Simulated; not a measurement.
# Graphene on SnSe2: bands of a van der Waals stack, part 3 of 4

Wanted: the spectral function of graphene on SnSe2 in each sheet's zone. Spin–orbit coupling is left out of the bands unless a step names it.

DFT, PBE, plane-wave PAW, default files, scalar-relativistic.

So far, work function, upper face (eV): step 2 (relaxing the atoms) 4.30.

## 3. Effective bands (continued)

Simulated valence spectra by photon energy, shown to 13 eV, since a deeper line would dwarf them at some energies; the 100 % can be that line's tail at the edge; this run's widths, added to any smearing of the DOS itself: Gaussian 0.6 eV, Lorentzian 0.05 eV. The intensity by binding energy, zero at the Fermi level; values in % of the maximum within 13 eV:

```
binding energy (eV)  21.2 eV  40.8 eV  250 eV  1486.7 eV  5414.7 eV
               -1.0    0.210    0.173   0.205      0.221      0.117
               -0.5    0.468    0.386   0.409      0.435      0.252
                0.0     1.83     1.51    1.49       1.61       1.01
                0.5     8.44     5.89    7.38       10.4       5.31
                1.0     27.5     15.9    27.3       46.9       23.9
                1.5     43.3     24.4    43.7       76.9       39.6
                2.0     52.3     37.6    44.4       60.3       31.8
                2.5     53.4     45.9    37.6       31.3       17.3
                3.0     57.8     46.9    44.3       47.7       27.6
                3.5     66.6     57.6    47.9       40.3       23.7
                4.0     62.5     56.1    44.7       30.3       17.9
                4.5     68.1     62.5    47.4       27.3       16.1
                5.0     66.2     61.8    47.9       23.7       13.8
                5.5     78.1     77.0    53.2       9.61       4.86
                6.0     84.7     84.5    56.2       6.38       3.67
                6.5     96.9     96.9    75.1       20.3       16.2
                7.0     74.4     74.0    63.6       25.6       22.1
                7.5     57.1     56.5    58.8       32.9       29.3
                8.0     45.8     46.8    52.2       20.5       16.8
                8.5     33.8     36.1    39.8       5.27       2.06
                9.0     36.8     39.9    45.4       4.93       1.15
                9.5     28.5     31.3    38.2       4.33      0.994
               10.0     34.6     38.6    50.8       5.92       1.32
               10.5     19.6     23.0    34.2       4.36       1.08
               11.0     16.2     30.7    51.8       6.95       1.73
               11.5        -     29.8    52.7       8.07       2.78
               12.0        -     32.5    66.2       32.0       27.7
               12.5        -     37.7    97.6       98.0       97.3
```

Maxima picked by a test of local sharpness, so broad peaks and shoulders can be missing; peaks within 0.45 eV of a curve's cut are left out. Valence peaks, by row, the first 40 of 50 rows:

| photon energy (eV) | binding energy (eV) | height (% of the maximum within 13 eV) | main shell | its share (%) |
| --- | --- | --- | --- | --- |
| 21.2 | 9.9 | 35.5 | C 2p | 94.33 |
| 21.2 | 8.95 | 37.16 | C 2p | 95.61 |
| 21.2 | 6.35 | 100 | C 2p | 98.04 |
| 21.2 | 5.4 | 78.99 | C 2p | 96.67 |
| 21.2 | 4.45 | 68.43 | C 2p | 91.53 |
| 21.2 | 3.55 | 66.84 | C 2p | 86.99 |
| 40.8 | 17.55 | 25.42 | C 2s | 59.01 |
| 40.8 | 16.75 | 27.36 | C 2s | 52.57 |
| 40.8 | 15.9 | 29.64 | C 2p | 52.01 |
| 40.8 | 14.9 | 32.82 | C 2p | 54.71 |
| 40.8 | 14.15 | 30.73 | C 2p | 53.18 |
| 40.8 | 12.35 | 40.88 | C 2p | 74.59 |
| 40.8 | 11.2 | 34.24 | C 2p | 75.47 |
| 40.8 | 9.9 | 39.48 | C 2p | 84.4 |
| 40.8 | 8.95 | 40.21 | C 2p | 87.74 |
| 40.8 | 6.35 | 100 | C 2p | 97.21 |
| 40.8 | 5.45 | 77.5 | C 2p | 97.88 |
| 40.8 | 4.45 | 62.87 | C 2p | 98.77 |
| 40.8 | 3.6 | 58.2 | C 2p | 99.18 |
| 40.8 | 2.55 | 46 | C 2p | 99.46 |
| 250 | 21.9 | 579.9 | Sn 4d | 99.87 |
| 250 | 18.75 | 92.61 | C 2s | 96.61 |
| 250 | 17.6 | 84.48 | C 2s | 92.89 |
| 250 | 16.8 | 82.75 | C 2s | 91 |
| 250 | 15.9 | 83.03 | C 2s | 89.34 |
| 250 | 14.9 | 88.17 | C 2s | 87.89 |
| 250 | 14.15 | 90.6 | C 2s | 82.53 |
| 250 | 12.4 | 100 | C 2s | 52.25 |
| 250 | 11.25 | 58.81 | C 2s | 74.82 |
| 250 | 9.95 | 51.39 | C 2s | 63.33 |
| 250 | 7.7 | 60.15 | C 2p | 46.39 |
| 250 | 6.45 | 75.33 | C 2p | 71.63 |
| 250 | 5.35 | 54.86 | C 2p | 77.19 |
| 250 | 3.5 | 47.99 | C 2p | 67.39 |
| 1487 | 21.9 | 1468 | Sn 4d | 99.91 |
| 1487 | 18.8 | 15.22 | C 2s | 93.07 |
| 1487 | 16.8 | 12.55 | C 2s | 94.98 |
| 1487 | 15.9 | 12.38 | C 2s | 94.85 |
| 1487 | 12.55 | 100 | Se 4s | 85.14 |
| 1487 | 9.95 | 5.955 | C 2s | 86.49 |

From the Fermi level. Planar mean, electrostatic potential against z:

```
z (Å)  planar mean, electrostatic potential (eV)
  0.0                                       4.79
  0.5                                       4.98
  1.0                                       5.16
  1.5                                       5.16
  2.0                                       5.16
  2.5                                       5.16
  3.0                                       5.16
  3.5                                       5.16
  4.0                                       5.15
  4.5                                       5.12
  5.0                                       4.97
  5.5                                       4.29
  6.0                                       1.15
  6.5                                      -2.19
  7.0                                      -3.29
  7.5                                      -4.59
  8.0                                      -3.64
  8.5                                      -1.78
  9.0                                      -4.37
  9.5                                      -4.18
 10.0                                      -3.02
 10.5                                      -1.68
 11.0                                       2.46
 11.5                                       4.21
 12.0                                       4.04
 12.5                                       1.78
 13.0                                      -10.9
 13.5                                      -27.5
 14.0                                      -8.54
 14.5                                       2.13
 15.0                                       3.97
 15.5                                       4.30
 16.0                                       4.36
 16.5                                       4.37
 17.0                                       4.37
 17.5                                       4.37
 18.0                                       4.37
 18.5                                       4.37
 19.0                                       4.37
 19.5                                       4.44
 20.0                                       4.63
```

The intensity has structure finer than the step of the table below, so its rows give means over 1 eV, whole bins alone (the curve runs from -23.9 to 1.38 eV). Peaks (eV: height): C K -6.2: 99.1, -5.3: 78.8, -4.5: 61.6, -3.6: 60.6; C K, E along x -9.0: 58.5, -7.9: 69.5, -6.3: 114, -5.3: 72.0; C K, E along y -9.0: 58.5, -7.9: 69.5, -6.3: 114, -5.3: 72.0; C K, E along z -5.4: 92.7, -4.5: 107, -3.6: 118, -2.5: 134; Se K-beta valence -1.8: 100.0.

Shapes are the site's partial DOS without matrix elements, which overweights lines from ligand s bands. Table of intensity by emission energy less the core level's binding energy, zero at the Fermi level; means over each step; 7 of 9 lines; values in % of the unpolarised maximum:

```
emission energy less the core level's binding energy (eV)     C K  C K, E along x  C K, E along y  C K, E along z  Se K-beta valence  Se K-beta valence, E along x  Se K-beta valence, E along y
                                                      -23  0.0477          0.0608          0.0608          0.0215              0.816                         0.795                         0.795
                                                      -22  0.0616          0.0797          0.0797          0.0254               1.04                          1.01                          1.01
                                                      -21  0.0851           0.114           0.114          0.0271              0.995                         0.975                         0.975
                                                      -20   0.172           0.242           0.242          0.0308              0.952                         0.930                         0.930
                                                      -19    3.03            4.52            4.52          0.0357               1.02                         0.991                         0.991
                                                      -18    7.84            11.7            11.7          0.0414               1.15                          1.11                          1.11
                                                      -17    10.8            16.2            16.2          0.0485               1.34                          1.30                          1.30
                                                      -16    12.3            18.5            18.5          0.0580               1.64                          1.57                          1.57
                                                      -15    14.2            21.3            21.3          0.0772               2.16                          2.02                          2.02
                                                      -14    13.4            20.0            20.0           0.202               2.89                          2.69                          2.69
                                                      -13    14.3            21.3            21.3           0.402               3.40                          3.27                          3.27
                                                      -12    22.7            33.9            33.9           0.267               3.74                          3.70                          3.70
                                                      -11    20.4            30.5            30.5           0.204               4.54                          4.58                          4.58
                                                      -10    26.0            38.9            38.9           0.312               6.32                          6.50                          6.50
                                                       -9    28.9            43.1            43.1           0.595               10.1                          10.7                          10.7
                                                       -8    37.8            53.1            53.1            7.25               17.3                          18.2                          18.2
                                                       -7    64.2            67.2            67.2            58.2               23.3                          23.0                          23.0
                                                       -6    76.7            78.3            78.3            73.4               29.6                          29.4                          29.4
                                                       -5    59.2            50.9            50.9            75.9               45.0                          46.5                          46.5
                                                       -4    53.1            38.2            38.2            82.9               64.9                          65.3                          65.3
                                                       -3    43.7            17.2            17.2            96.7               83.8                          80.6                          80.6
                                                       -2    33.6           0.643           0.643            99.4               97.5                          89.5                          89.5
                                                       -1    13.6           0.287           0.287            40.2               81.3                          77.2                          77.2
                                                        0    1.38           0.174           0.174            3.24               42.8                          42.3                          42.3
```

Window up to 4.9 eV. Shell moments, by row:

```csv
element,shell,occupied states an atom,centre of occupied part (eV),rms width of occupied part (eV),centre up to the window's top (eV),rms width up to the window's top (eV)
Se,4s,1.841,-11.96,2.66,-10.97,4.611
Se,4p,4.432,-2.952,2.176,-1.73,3.114
Sn,5s,1.31,-8.178,2.796,-5.109,4.92
Sn,5p,2.047,-5.915,4.157,-0.2594,5.684
Sn,4d,9.998,-21.84,0.9927,-21.83,1.022
C,2s,0.9124,-14.47,3.621,-14.46,3.63
C,2p,3.043,-7.387,4.131,-5.822,5.275
```

Broadened DOS, unweighted empty DOS against E, zero at the Fermi level; read off at these points:

E (eV), broadened DOS, unweighted empty DOS (states/eV/cell) and a bar:
```
    -0.93        0.0 
    -0.72        0.0 
    -0.42        0.1 
    -0.23        0.4 #
    -0.03        1.0 ##
     0.07        1.4 ###
     0.28        2.1 #####
     0.57        3.2 ########
     0.78        4.4 ###########
     1.07        6.0 ##############
     1.18        6.1 ###############
     1.27        6.0 ##############
     1.57        5.2 #############
     1.77        4.5 ###########
     2.08        3.3 ########
     2.27        3.1 #######
     2.58        2.8 #######
     2.77        2.5 ######
     3.08        3.4 ########
     3.27        5.1 ############
     3.58        8.0 ###################
     3.77        9.6 #######################
     4.08       11.0 ###########################
     4.28       12.4 ##############################
```

The spectra weight each projected shell by its atomic cross section (Dirac–Hartree–Slater) and angular factor, for unpolarised light with the analyser at 60° from the beam. Broadening, on top of any smearing of the DOS itself: a Gaussian of 0.6 eV and a Lorentzian of 0.05 eV plus 0 times the binding energy (full widths), Fermi edge at 300 K. Each atom is damped by exp[−depth/(λ cos θ)], θ = 75° from the normal, λ from the universal curve. Curves are cut 10 eV under the photon energy, above any shell that the free atom's threshold puts out of reach, or at the lower edge of the window: 11.2 eV at 21.2 eV, 23.9 eV at 40.8 eV, 23.9 eV at 250 eV, 23.9 eV at 1486.7 eV and 23.9 eV at 5414.7 eV. Dipole terms alone, which is rough above 3 keV; no background, satellites or final-state effects.

Share of each shell in the spectrum's area (%), by photon energy:

```csv
shell,21.2 eV,40.8 eV,250 eV,1486.7 eV,5414.7 eV
Se 4s,0.0,0.0,3.0,7.9,22.5
Se 4p,8.7,0.2,4.7,11.9,15.7
Sn 5s,0.0,0.0,0.6,1.6,5.3
Sn 5p,0.5,0.0,0.4,1.5,3.3
Sn 4d,0.0,1.6,27.6,69.9,49.6
C 2s,1.4,16.7,41.7,6.6,3.6
C 2p,89.4,81.4,22.0,0.6,0.1
```

Cross sections used, in Mb an electron:

```
shell  21.2 eV  40.8 eV  250 eV  1486.7 eV  5414.7 eV
Se 4s        -    0.075   0.020     0.0011     8.1e-5
Se 4p      2.0     0.14   0.014     6.9e-4     2.4e-5
Sn 5s   0.0091    0.048   0.010     6.1e-4     5.4e-5
Sn 5p     0.64    0.081  0.0049     3.7e-4     2.2e-5
Sn 4d        -      1.2   0.074     0.0037     7.0e-5
 C 2s     0.58     0.56   0.028     3.1e-4     6.8e-6
 C 2p      2.7     0.84  0.0047     9.8e-6     5.9e-8
```

Regions along c: top from 11.8 to 20.3 Å, bottom from 0.0 to 11.8 Å.

States with weight above 0.08 nearest the zero at K of the zone, within the window kept, -5.9 to 3.3 eV (levels that the program groups as degenerate share a row):

```csv
E (eV),"weight, total","weight, top","weight, bottom"
-1.60,0.10,0.00,0.10
-1.60,0.10,0.00,0.10
-0.99,0.39,0.01,0.38
-0.99,0.39,0.01,0.38
-0.98,0.38,0.00,0.38
0.09,0.98,0.97,0.01
0.09,0.98,0.98,0.01
0.54,0.18,0.01,0.18
0.55,0.18,0.00,0.18
0.55,0.19,0.01,0.18
```

States with weight above 0.08 nearest the zero at Γ of the zone, within the window kept, -5.9 to 3.3 eV (levels that the program groups as degenerate share a row):

| E (eV) | weight, total | weight, top | weight, bottom |
| --- | --- | --- | --- |
| -2.98 | 2.00 | 2.00 | 0.00 |
| -2.08 | 0.68 | 0.02 | 0.66 |
| 0.97 | 0.32 | 0.03 | 0.29 |
| 2.48 | 0.25 | 0.01 | 0.25 |

States with weight above 0.08 nearest the zero at M of the zone, within the window kept, -5.9 to 3.3 eV (levels that the program groups as degenerate share a row):

```
E (eV)  weight, total  weight, top  weight, bottom
 -2.40           0.58         0.41            0.17
 -2.31           0.26         0.00            0.25
 -2.19           0.64         0.56            0.09
 -1.76           0.26         0.00            0.26
 -1.75           0.29         0.02            0.27
 -1.29           0.14         0.00            0.14
 -1.28           0.15         0.01            0.14
  1.41           0.31         0.14            0.18
  1.43           0.14         0.00            0.13
  1.82           0.86         0.83            0.03
```

The largest force component on a free atom is 0.097 eV/Å. The relaxation held a dispersion term that this run leaves out, so the two needn't agree; the term doesn't enter the levels. The work function differs by 0.07 eV from that of the relaxation's coarser mesh, a measure of the mesh error. At the Fermi level the DOS is 1.26 states/eV a cell, a small value.

The run (SCF, states at listed k-points and DOS, PBE, Sn3C14Se6, 23 atoms, k-mesh 6×6×1, cutoff 420 eV) took 3 min on 4 threads of Arm Neoverse V1, shared host.

(Part 3 of 4 ends here.)

[Logs are printed without paths, hosts, clocks, repeated set-up lines and the standing remarks that a program may print on its own settings, such as how far it seeks lower states.]

[Hosts, paths, dates, database ids (printed as entryN), source tags and the programs' standing remarks are cut or masked in the printed files.]

[Maps of the electrostatic potential energy from the program leave out the sawtooth potential of an applied field or a dipole correction, so their vacuum need not be flat; work functions include it.]
